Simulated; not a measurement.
# Converging the field response of a Li2Se (111) film

Which settings does the induced dipole of a Li2Se (111) film need, and which can be cut?

Method: plane-wave DFT, PBE, built-in PAW, in the first sound run; inputs show where later runs differ.

### 1. Starting point

The cell holds 9 atoms: 6 Li and 3 Se. Its edges and angles: a = 4.243 Å, b = 4.243 Å, c = 26.660 Å, α = 90.0°, β = 90.0°, γ = 120.0°. It derives from Li2Se (antifluorite Li2Se). Vacuum lies along c.

### 2. Single point, setting first choice

The first choice: the default cutoff of 420 eV, a 6×6×1 mesh, 18 Å of vacuum, 0.1 V/Å and a tight threshold. Each later run changes one input against this one; other functionals and files bring their own cutoffs.

input.yaml reads:

```yaml
crystal:
  lattice:
    - [4.24264069, 0.0, 0.0]
    - [-2.12132034, 3.67423461, 0.0]
    - [0.0, 0.0, 26.6602540378]
  atoms:
    - { symbol: Li, position: [0.66666667, 0.33333333, 0.3375811794] }
    - { symbol: Se, position: [0.33333333, 0.66666667, 0.3700649435] }
    - { symbol: Li, position: [0.0, 0.0, 0.4025487076] }
    - { symbol: Li, position: [0.33333333, 0.66666667, 0.4675162359] }
    - { symbol: Se, position: [0.0, 0.0, 0.5] }
    - { symbol: Li, position: [0.66666667, 0.33333333, 0.5324837641] }
    - { symbol: Li, position: [0.0, 0.0, 0.5974512924] }
    - { symbol: Se, position: [0.66666667, 0.33333333, 0.6299350565] }
    - { symbol: Li, position: [0.33333333, 0.66666667, 0.6624188206] }
kpoints:
  mp_grid: { grid: [6, 6, 1] }
hamiltonian:
  xc: pbe
scf:
  occupations: { method: fixed }
  convergence: { dr2_threshold: 1.0e-10 }
efield:
  axis: 3
  dipole_correction: true
  ramp_position: 0.97
  ramp_width: 0.06
  amplitude: 0.1
output:
  write_potential: true
  write_density: true
  volumetric_format: npy
```

Started as:

```bash
$ dft run input.yaml --threads 2 --pin off --max-ram 3072MiB --backend cpu --events-out ev --progress --plain --runs-dir out
```

Numbers of over 12 decimals in the logs are rounded to 6 here.

The program printed:

```text
Engine: dft, aarch64-unknown-linux-gnu
Pseudopotentials: kind: paw
Pseudopotential: Li, paw, valence charge 3, recommended cutoff 420 eV (normal), Li.paw
Pseudopotential: Se, paw, valence charge 16, recommended cutoff 420 eV (normal), Se.paw
Functional definition: PBE
  parameter kappa = 0.804
  parameter beta = 0.066725
  exchange = pbe_x(kappa = kappa, mu = beta*pi^2/3)
  correlation = pbe_c(beta = beta)
Crystal: 9 atoms, lattice volume = 415.592 Å³
Basis set: ecut = 420 eV, 8087 PW (Γ)
Bands: 42, of which v1, the nominal top of the filled ones, is band 33 counted from 1 (32 counted from 0)
Symmetry: 6 space group operations
k-points: 7 of 36 (time reversal used)
Non-local potential: Li, projectors of the file, l = 0: 3, l = 1: 2, l = 2: 1
Non-local potential: Se, projectors of the file, l = 0: 2, l = 1: 2, l = 2: 3, l = 3: 1
PAW form: soft (Blöchl's): semilocal exchange-correlation on the pseudo side does not see the compensation charge
PAW one-centre angular grid: Li, 110 points (default); XC on 64 Gauss nodes
PAW one-centre angular grid: Se, 590 points (default); XC on 64 Gauss nodes
Initial density: superposition of atomic densities (neutral atoms: chi_scale 0, normalization atom, screened)
Initial wavefunctions: pseudopotential atomic-orbital guess
Functional: x = pbe(κ = 0.804, μ = 0.219515), c = pbe(β = 0.066725)
SCF iter   1: F=—  HF=-17647.824364 eV  |F-HF|=—  |Δ(HF+E_count)|=         —  Δρ=1.80e-2  dr2=5.13e0  ethr=3.10e-3  p=0.097 e·Å  D=4.20e-2 V/Å  ΔV_dip=-1.12 eV  dr2_dipole=1.52e-3  V_vac-E_F(+/−)=9.80/8.48 eV  ⟨swp⟩=5.7  Hψ=1070  notcnv=0  defer=45
efield: sawtooth ramp at fractional position 0.9700 (set: `efield.ramp_position`, or a place that a band, a saddle search or an elastic batch's reference lends), width 0.0600; the density the first Hamiltonian is built on has a dipole p = 0.097 e·Å; the dipole correction subtracts the counter field D = 4.20e-2 V/Å, which shifts the + side's vacuum level by -1.12 eV against the − side's; the planar-averaged density in the ramp window peaks in size at 3.2e-6 e/Å³
preconditioner: auto → Resta (q_TF=auto, 2.008 Å⁻¹)  ε∞=1.8  [insulator: Δε(μ)=3.852 eV  Ē_g=10.205 eV  n_scr=70 (ndim 8)  ℏωp=8.9 eV  f_vac=0.539  ε∞_Penn≈1.8  vacuum switching on, ρ_ref=7.6e-3 e/Å³]
SCF iter   2: F=—  HF=-17646.239978 eV  |F-HF|=—  |Δ(HF+E_count)|=    1.58e0  Δρ=7.91e-3  dr2=5.83e-1  ethr=3.10e-3  p=0.070 e·Å  D=3.06e-2 V/Å  ΔV_dip=-0.82 eV  dr2_dipole=2.13e-4  V_vac-E_F(+/−)=6.15/4.53 eV  ⟨swp⟩=3.1  Hψ=479  notcnv=0  defer=45  κ⁻¹=1.0e0(r=1)
SCF iter   3: F=—  HF=-17646.139203 eV  |F-HF|=—  |Δ(HF+E_count)|=   1.01e-1  Δρ=4.03e-3  dr2=1.29e-1  ethr=8.83e-4  p=0.080 e·Å  D=3.49e-2 V/Å  ΔV_dip=-0.93 eV  dr2_dipole=6.98e-5  V_vac-E_F(+/−)=5.52/4.01 eV  ⟨swp⟩=2.6  Hψ=343  notcnv=0  defer=49  κ⁻¹=6.1e-2(r=2)
SCF iter   4: F=—  HF=-17646.155839 eV  |F-HF|=—  |Δ(HF+E_count)|=   1.66e-2  Δρ=1.53e-3  dr2=1.16e-2  ethr=1.95e-4  p=0.073 e·Å  D=3.20e-2 V/Å  ΔV_dip=-0.85 eV  dr2_dipole=4.85e-5  V_vac-E_F(+/−)=4.81/3.23 eV  ⟨swp⟩=2.6  Hψ=389  notcnv=0  defer=49  κ⁻¹=5.1e-3(r=3)
SCF iter   5: F=—  HF=-17646.165589 eV  |F-HF|=—  |Δ(HF+E_count)|=   9.75e-3  Δρ=3.50e-4  dr2=7.89e-4  ethr=1.76e-5  p=0.079 e·Å  D=3.44e-2 V/Å  ΔV_dip=-0.92 eV  dr2_dipole=2.70e-5  V_vac-E_F(+/−)=4.70/3.18 eV  ⟨swp⟩=2.9  Hψ=412  notcnv=0  defer=49  κ⁻¹=3.6e-4(r=4)
SCF iter   6: F=—  HF=-17646.166488 eV  |F-HF|=—  |Δ(HF+E_count)|=   8.99e-4  Δρ=1.36e-4  dr2=9.39e-5  ethr=1.20e-6  p=0.076 e·Å  D=3.29e-2 V/Å  ΔV_dip=-0.88 eV  dr2_dipole=7.09e-6  V_vac-E_F(+/−)=4.68/3.12 eV  ⟨swp⟩=2.9  Hψ=376  notcnv=0  defer=49  κ⁻¹=5.7e-5(r=5)
SCF iter   7: F=—  HF=-17646.166592 eV  |F-HF|=—  |Δ(HF+E_count)|=   1.04e-4  Δρ=5.72e-5  dr2=1.83e-5  ethr=1.42e-7  p=0.077 e·Å  D=3.35e-2 V/Å  ΔV_dip=-0.89 eV  dr2_dipole=7.79e-8  V_vac-E_F(+/−)=4.68/3.13 eV  ⟨swp⟩=2.1  Hψ=360  notcnv=0  defer=49  κ⁻¹=4.5e-6(r=6)
SCF iter   8: F=—  HF=-17646.166604 eV  |F-HF|=—  |Δ(HF+E_count)|=   1.18e-5  Δρ=1.35e-5  dr2=1.95e-6  ethr=2.77e-8  p=0.077 e·Å  D=3.34e-2 V/Å  ΔV_dip=-0.89 eV  dr2_dipole=1.70e-9  V_vac-E_F(+/−)=4.69/3.14 eV  ⟨swp⟩=2.0  Hψ=355  notcnv=0  defer=49  κ⁻¹=7.9e-7(r=7)
SCF iter   9: F=—  HF=-17646.166505 eV  |F-HF|=—  |Δ(HF+E_count)|=   9.86e-5  Δρ=5.73e-6  dr2=1.65e-7  ethr=2.96e-9  p=0.077 e·Å  D=3.34e-2 V/Å  ΔV_dip=-0.89 eV  dr2_dipole=6.84e-11  V_vac-E_F(+/−)=4.68/3.14 eV  ⟨swp⟩=2.0  Hψ=357  notcnv=0  defer=40  κ⁻¹=5.9e-8(r=8)
SCF iter  10: F=—  HF=-17646.166506 eV  |F-HF|=—  |Δ(HF+E_count)|=   3.94e-7  Δρ=1.58e-6  dr2=2.71e-8  ethr=2.49e-10  p=0.077 e·Å  D=3.34e-2 V/Å  ΔV_dip=-0.89 eV  dr2_dipole=1.50e-11  V_vac-E_F(+/−)=4.68/3.14 eV  ⟨swp⟩=2.0  Hψ=355  notcnv=0  defer=40  κ⁻¹=4.8e-8(r=8)
SCF iter  11: F=—  HF=-17646.166506 eV  |F-HF|=—  |Δ(HF+E_count)|=   1.64e-8  Δρ=5.11e-7  dr2=9.85e-10  ethr=4.11e-11  p=0.077 e·Å  D=3.34e-2 V/Å  ΔV_dip=-0.89 eV  dr2_dipole=2.17e-12  V_vac-E_F(+/−)=4.68/3.14 eV  ⟨swp⟩=2.0  Hψ=334  notcnv=0  defer=40  κ⁻¹=3.6e-8(r=8)
SCF iter  12: F=-17646.166506 eV  HF=-17646.166506 eV  |F-HF|=2.18e-10  |Δ(HF+E_count)|=   1.60e-9  Δρ=1.78e-7  dr2=9.83e-11  ethr=1.00e-12  p=0.077 e·Å  D=3.34e-2 V/Å  ΔV_dip=-0.89 eV  dr2_dipole=2.81e-14  V_vac-E_F(+/−)=4.68/3.14 eV  ⟨swp⟩=17.6  Hψ=1604  notcnv=0
SCF 1 converged in 12 iterations: F = -17646.166506 eV  dr2 = 9.83e-11
  greatest PAW one-centre occupation: 1.000 electrons in one spin orbital (limit 2), on the Se atom at site 4 (counted from 0), in its partial waves of l = 2
WARN: The output density's exchange-correlation potential varies sharply where the density is thin. Do not read a vacuum level from v_tot or v_xc, or from such a field of the output density. On a cell that repeats whose density bears no net charge and no dipole along the vacuum's axis use v_es (v_loc + v_h of the components); under efield.dipole_correction with no amplitude use v_es + v_field, which holds any externa [...]
SCF converged after 12 iterations
Stability not checked: this state was not tested for a lower state beside it, because the mixer in use, unlike msr1, does not test its closes by its own steps (another_mixer; see scf.mixing.algorithm and scf.lower_state_search)
Free energy (F): -17646.166506 eV
Harris-Foulkes:  -17646.166506 eV  (|F-HF|=2.18e-10)
Internal energy: -17646.166506 eV  (E = F + TS)
E sigma→0 (E₀):  -17646.166506 eV
Fermi energy:    -1.060474 eV
Dipole field:    D = 0.033435 V/Å  (p = 0.076791 e·Å, saw-weighted, corrected)
Work function:   not extracted (applied field tilts the vacuum); planar V_es + V_field profile in the machine report
Levels:          The Fermi level and band energies are counted from a zero that moves with the ramp; work functions are not
--- Per-component energies (eV) ---
  E_band       = -2063.780564
  E_kinetic    = 490.395135
  E_local      = -52923.061862  (includes V_loc(G=0)·N_el)
  E_nonlocal   = -1988.502926
  E_hartree    = 26078.250264
  E_xc         = -380.183733
  E_vxc        = -381.701167  (∫ρ·V_xc dr)
  E_paw        = -5859.134269  (= ΣΔE_a)
  E_vpaw       = 582.596358  (= ΣTr[D̂ρ^β])
  E_aug_tail   = -0.001498  (compensation charges beyond the density's cutoff)
  E_efield     = -0.006395  (sawtooth field / dipole correction)
  E_vefield    = -0.005112  (∫n·V_field dr)
  E_ewald      = 16936.078779
  E_smearing   = -0.000000  (= −TS)
  E_closure    = 0.000000  (closes the sum)
  Σ components = -17646.166506   (vs F -17646.166506, Δ=0.00e0)
--- Band table (eV; the first three rows and the last of 7) ---
  k-point 0: bands = [... 29 lower, -1.2748, -1.2748, -1.0605, -1.0605, 1.5547, 2.0194, 2.6302, 3.1810, ... 5 higher]
  k-point 1: bands = [... 29 lower, -1.7355, -1.4975, -1.4269, -1.2192, 1.8793, 2.3090, 2.9744, 3.5811, ... 5 higher]
  k-point 2: bands = [... 29 lower, -2.0741, -1.8727, -1.5371, -1.5278, 2.4682, 2.7975, 3.1630, 3.6659, ... 5 higher]
  k-point 6: bands = [... 29 lower, -2.6657, -2.1120, -1.9759, -1.8429, 3.4921, 3.6591, 3.9716, 4.5374, ... 5 higher]
```

Run time: 8.8 s. Hardware: 2 threads of Arm Neoverse V1, shared host; peak memory 0.56 GiB; 17 s of CPU time.

Reading the cycles: dr2 is the Hartree energy of the density residual (eV), the measure of convergence; HF is the Harris–Foulkes estimate of the energy, which meets the free energy F at convergence.

Numbers from this step:

```yaml
gap_on_the_k_mesh: 2.615 eV
dipole_along_the_normal: 0.07679 e·Å
equivalent_conductor_thickness_p_eps_0ae: 8.914 Å
```

Running mean over 3.464 Å of the planar mean, with the applied field; the ramp of the sawtooth is left out. The electron's electrostatic potential energy less the highest filled level by z:

```tsv
z (Å)	electron's electrostatic potential energy less the highest filled level (eV)
3.5	3.41
4.0	3.46
4.5	3.51
5.0	3.55
5.5	3.60
6.0	3.62
6.5	3.59
7.0	3.36
7.5	2.70
8.0	1.86
8.5	1.08
9.0	0.255
9.5	-0.173
10.0	-0.241
10.5	-0.211
11.0	-0.173
11.5	-0.146
12.0	-0.124
12.5	-0.104
13.0	-0.0889
13.5	-0.0773
14.0	-0.0690
14.5	-0.0652
15.0	-0.0651
15.5	-0.0684
16.0	-0.0823
16.5	-0.0997
17.0	-0.0639
17.5	0.242
18.0	1.01
18.5	1.87
19.0	2.73
19.5	3.57
20.0	4.01
20.5	4.17
21.0	4.25
21.5	4.31
22.0	4.36
22.5	4.42
23.0	4.47
23.5	4.52
```

The dipole corresponds to a conductor 8.914 Å thick.

### 3. Run, box 26.7 Å

input.yaml: that of step 2 with these lines changed.

```diff
@@ -28,2 +28,4 @@
   amplitude: 0.1
+basis:
+  ecutwfc: "250 eV"
 output:
```

The program printed:

```text
Warning: basis.ecutwfc = 250 eV is below the records' recommended 420 eV, and the density's cutoff is lower with it unless basis.ecutrho_ratio is high enough to keep the records' density cutoff: compare with a run at a higher cutoff
[...]
Crystal: 9 atoms, lattice volume = 415.592 Å³
Basis set: ecut = 250 eV, 3801 PW (Γ)
[...]
k-point 0: bands = [... 29 lower, -1.2858, -1.2858, -1.0726, -1.0726, 1.5382, 2.0046, 2.5335, 3.1454, ... 5 higher]
  k-point 1: bands = [... 29 lower, -1.7458, -1.5077, -1.4373, -1.2308, 1.8631, 2.2976, 2.8694, 3.5573, ... 5 higher]
  k-point 2: bands = [... 29 lower, -2.0819, -1.8818, -1.5472, -1.5385, 2.4612, 2.7922, 3.1559, 3.6509, ... 5 higher]
  k-point 6: bands = [... 29 lower, -2.6721, -2.1218, -1.9843, -1.8507, 3.4959, 3.6644, 3.9757, 4.5379, ... 5 higher]
[key lines of the parts left out:]
SCF converged after 13 iterations
Free energy (F): -17644.792284 eV
Fermi energy:    -1.072601 eV
Dipole field:    D = 0.033402 V/Å  (p = 0.076714 e·Å, saw-weighted, corrected)
```

It took 4.1 s on 2 threads; peak memory 0.4 GiB; 7.8 s of CPU time.

The dipole corresponds to a conductor 8.905 Å thick, -0.10 % from the first choice, at 0.46 times its CPU time.

### 4. Single point, box 26.7 Å

input.yaml: that of step 3 with these lines changed.

```diff
@@ -29,3 +29,3 @@
 basis:
-  ecutwfc: "250 eV"
+  ecutwfc: "330 eV"
 output:
```

The program printed:

```text
[...]
Crystal: 9 atoms, lattice volume = 415.592 Å³
Basis set: ecut = 330 eV, 5671 PW (Γ)
Bands: 42, of which v1, the nominal top of the filled ones, is band 33 counted from 1 (32 counted from 0)
Symmetry: 6 space group operations
k-points: 7 of 36 (time reversal used)
[...]
k-point 0: bands = [... 29 lower, -1.2751, -1.2751, -1.0609, -1.0609, 1.5553, 2.0201, 2.6261, 3.1794, ... 5 higher]
  k-point 1: bands = [... 29 lower, -1.7359, -1.4977, -1.4274, -1.2196, 1.8800, 2.3097, 2.9697, 3.5802, ... 5 higher]
  k-point 2: bands = [... 29 lower, -2.0743, -1.8729, -1.5376, -1.5282, 2.4686, 2.7979, 3.1635, 3.6660, ... 5 higher]
  k-point 6: bands = [... 29 lower, -2.6660, -2.1128, -1.9760, -1.8430, 3.4924, 3.6595, 3.9720, 4.5382, ... 5 higher]
[key lines of the parts left out:]
SCF converged after 12 iterations
Free energy (F): -17646.153830 eV
Fermi energy:    -1.060874 eV
Dipole field:    D = 0.033433 V/Å  (p = 0.076786 e·Å, saw-weighted, corrected)
```

Wall time 5.9 s (2 threads); peak memory 0.47 GiB; 12 s of CPU time.

The dipole corresponds to a conductor 8.913 Å thick, -0.01 % from the first choice, at 0.68 times its CPU time.

### 5. Single point, box 26.7 Å (run 2)

input.yaml: that of step 4 with these lines changed.

```diff
@@ -29,3 +29,3 @@
 basis:
-  ecutwfc: "330 eV"
+  ecutwfc: "600 eV"
 output:
```

The program printed:

```text
[...]
Crystal: 9 atoms, lattice volume = 415.592 Å³
Basis set: ecut = 600 eV, 13877 PW (Γ)
Bands: 42, of which v1, the nominal top of the filled ones, is band 33 counted from 1 (32 counted from 0)
Symmetry: 6 space group operations
k-points: 7 of 36 (time reversal used)
[...]
k-point 0: bands = [... 29 lower, -1.2749, -1.2749, -1.0606, -1.0606, 1.5546, 2.0191, 2.6415, 3.1865, ... 5 higher]
  k-point 1: bands = [... 29 lower, -1.7356, -1.4975, -1.4271, -1.2193, 1.8792, 2.3087, 2.9877, 3.5838, ... 5 higher]
  k-point 2: bands = [... 29 lower, -2.0742, -1.8727, -1.5373, -1.5279, 2.4680, 2.7973, 3.1629, 3.6666, ... 5 higher]
  k-point 6: bands = [... 29 lower, -2.6658, -2.1123, -1.9759, -1.8430, 3.4918, 3.6589, 3.9713, 4.5374, ... 5 higher]
[key lines of the parts left out:]
SCF converged after 12 iterations
Free energy (F): -17646.168116 eV
Fermi energy:    -1.060567 eV
Dipole field:    D = 0.033435 V/Å  (p = 0.076791 e·Å, saw-weighted, corrected)
```

Elapsed: 14 s, on 2 threads; peak memory 0.82 GiB; 27 s of CPU time.

The dipole corresponds to a conductor 8.914 Å thick, -0.00 % from the first choice, at 1.6 times its CPU time.

### 6. Single point, box 26.7 Å (run 3)

input.yaml: that of step 5 with these lines changed.

```diff
@@ -16,3 +16,3 @@
 kpoints:
-  mp_grid: { grid: [6, 6, 1] }
+  mp_grid: { grid: [1, 1, 1] }
 hamiltonian:
@@ -28,4 +28,2 @@
   amplitude: 0.1
-basis:
-  ecutwfc: "600 eV"
 output:
```

The program printed:

```text
[...]
Crystal: 9 atoms, lattice volume = 415.592 Å³
Basis set: ecut = 420 eV, 8087 PW (Γ)
Bands: 42, of which v1, the nominal top of the filled ones, is band 33 counted from 1 (32 counted from 0)
Symmetry: 6 space group operations
k-points: 1
[...]
Internal energy: -17634.987755 eV  (E = F + TS)
E sigma→0 (E₀):  -17634.987755 eV
Fermi energy:    -1.147656 eV
Dipole field:    D = 0.039140 V/Å  (p = 0.089894 e·Å, saw-weighted, corrected)
Work function:   not extracted (applied field tilts the vacuum); planar V_es + V_field profile in the machine report
[...]
--- Band table (eV) ---
  k-point 0: bands = [... 29 lower, -1.3148, -1.3148, -1.1477, -1.1477, 1.4815, 1.9360, 2.8143, 3.1993, ... 5 higher]
[key lines of the parts left out:]
SCF converged after 13 iterations
Free energy (F): -17634.987755 eV
```

It took 1.5 s on 2 threads; peak memory 0.38 GiB.

The dipole corresponds to a conductor 10.435 Å thick, +17.06 % from the first choice, at 0.16 times its CPU time.

### 7. Run, box 26.7 Å (run 2)

input.yaml: that of step 6 with these lines changed.

```diff
@@ -16,3 +16,3 @@
 kpoints:
-  mp_grid: { grid: [1, 1, 1] }
+  mp_grid: { grid: [2, 2, 1] }
 hamiltonian:
```

The program printed:

```text
[...]
Crystal: 9 atoms, lattice volume = 415.592 Å³
Basis set: ecut = 420 eV, 8087 PW (Γ)
Bands: 42, of which v1, the nominal top of the filled ones, is band 33 counted from 1 (32 counted from 0)
Symmetry: 6 space group operations
k-points: 2 of 4
[...]
Fermi energy:    -0.968617 eV
Dipole field:    D = 0.034225 V/Å  (p = 0.078604 e·Å, saw-weighted, corrected)
Work function:   not extracted (applied field tilts the vacuum); planar V_es + V_field profile in the machine report
[...]
--- Band table (eV) ---
  k-point 0: bands = [... 29 lower, -1.1756, -1.1756, -0.9686, -0.9686, 1.5754, 2.0354, 2.6476, 3.2281, ... 5 higher]
  k-point 1: bands = [... 29 lower, -1.9883, -1.9454, -1.5876, -1.5298, 2.2808, 3.0199, 3.6425, 3.9964, ... 5 higher]
[key lines of the parts left out:]
SCF converged after 13 iterations
Free energy (F): -17645.179908 eV
```

The job ended after 2 s (2 threads; peak memory 0.49 GiB).

The dipole corresponds to a conductor 9.124 Å thick, +2.36 % from the first choice, at 0.22 times its CPU time.

### 8. Single point, box 26.7 Å (run 4)

input.yaml: that of step 7 with these lines changed.

```diff
@@ -16,3 +16,3 @@
 kpoints:
-  mp_grid: { grid: [2, 2, 1] }
+  mp_grid: { grid: [3, 3, 1] }
 hamiltonian:
```

The program printed:

```text
[...]
Crystal: 9 atoms, lattice volume = 415.592 Å³
Basis set: ecut = 420 eV, 8087 PW (Γ)
Bands: 42, of which v1, the nominal top of the filled ones, is band 33 counted from 1 (32 counted from 0)
Symmetry: 6 space group operations
k-points: 3 of 9 (time reversal used)
[...]
--- Band table (eV) ---
  k-point 0: bands = [... 29 lower, -1.2568, -1.2568, -1.0422, -1.0422, 1.5582, 2.0227, 2.6334, 3.1896, ... 5 higher]
  k-point 1: bands = [... 29 lower, -2.0589, -1.8563, -1.5202, -1.5108, 2.4724, 2.8016, 3.1681, 3.6730, ... 5 higher]
  k-point 2: bands = [... 29 lower, -2.6511, -2.0960, -1.9597, -1.8276, 3.4960, 3.6630, 3.9769, 4.5431, ... 5 higher]
[key lines of the parts left out:]
SCF converged after 13 iterations
Free energy (F): -17646.049846 eV
Fermi energy:    -1.042151 eV
Dipole field:    D = 0.033513 V/Å  (p = 0.076970 e·Å, saw-weighted, corrected)
```

The job ended after 4.3 s (2 threads; peak memory 0.5 GiB; 8.3 s of CPU time).

The dipole corresponds to a conductor 8.935 Å thick, +0.23 % from the first choice, at 0.49 times its CPU time.

### 9. Run, box 26.7 Å (run 3)

input.yaml: that of step 8 with these lines changed.

```diff
@@ -16,3 +16,3 @@
 kpoints:
-  mp_grid: { grid: [3, 3, 1] }
+  mp_grid: { grid: [12, 12, 1] }
 hamiltonian:
```

The program printed:

```text
[...]
Crystal: 9 atoms, lattice volume = 415.592 Å³
Basis set: ecut = 420 eV, 8087 PW (Γ)
Bands: 42, of which v1, the nominal top of the filled ones, is band 33 counted from 1 (32 counted from 0)
Symmetry: 6 space group operations
k-points: 19 of 144 (time reversal used)
[...]
k-point 0: bands = [... 29 lower, -1.2752, -1.2752, -1.0608, -1.0608, 1.5546, 2.0192, 2.6301, 3.1809, ... 5 higher]
  k-point 1: bands = [... 29 lower, -1.3787, -1.3376, -1.2695, -1.1024, 1.6519, 2.1018, 2.7261, 3.3227, ... 5 higher]
  k-point 2: bands = [... 29 lower, -1.7359, -1.4979, -1.4272, -1.2196, 1.8792, 2.3089, 2.9744, 3.5809, ... 5 higher]
  k-point 18: bands = [... 29 lower, -2.6660, -2.1123, -1.9762, -1.8432, 3.4920, 3.6589, 3.9714, 4.5373, ... 5 higher]
[key lines of the parts left out:]
SCF converged after 13 iterations
Free energy (F): -17646.167242 eV
Fermi energy:    -1.060849 eV
Dipole field:    D = 0.033438 V/Å  (p = 0.076797 e·Å, saw-weighted, corrected)
```

The job ended after 25 s (2 threads; peak memory 0.71 GiB).

The dipole corresponds to a conductor 8.915 Å thick, +0.01 % from the first choice, at 2.9 times its CPU time.

(Continued in part 2 of 3.)

[Logs are printed without paths, hosts, clocks, repeated set-up lines and the standing remarks that a program may print on its own settings, such as how far it seeks lower states.]

[Hosts, paths, dates, database ids (printed as entryN), source tags and the programs' standing remarks are cut or masked in the printed files.]

[Maps of the electrostatic potential energy from the program leave out the sawtooth potential of an applied field or a dipole correction, so their vacuum need not be flat; planar profiles and work functions include it.]
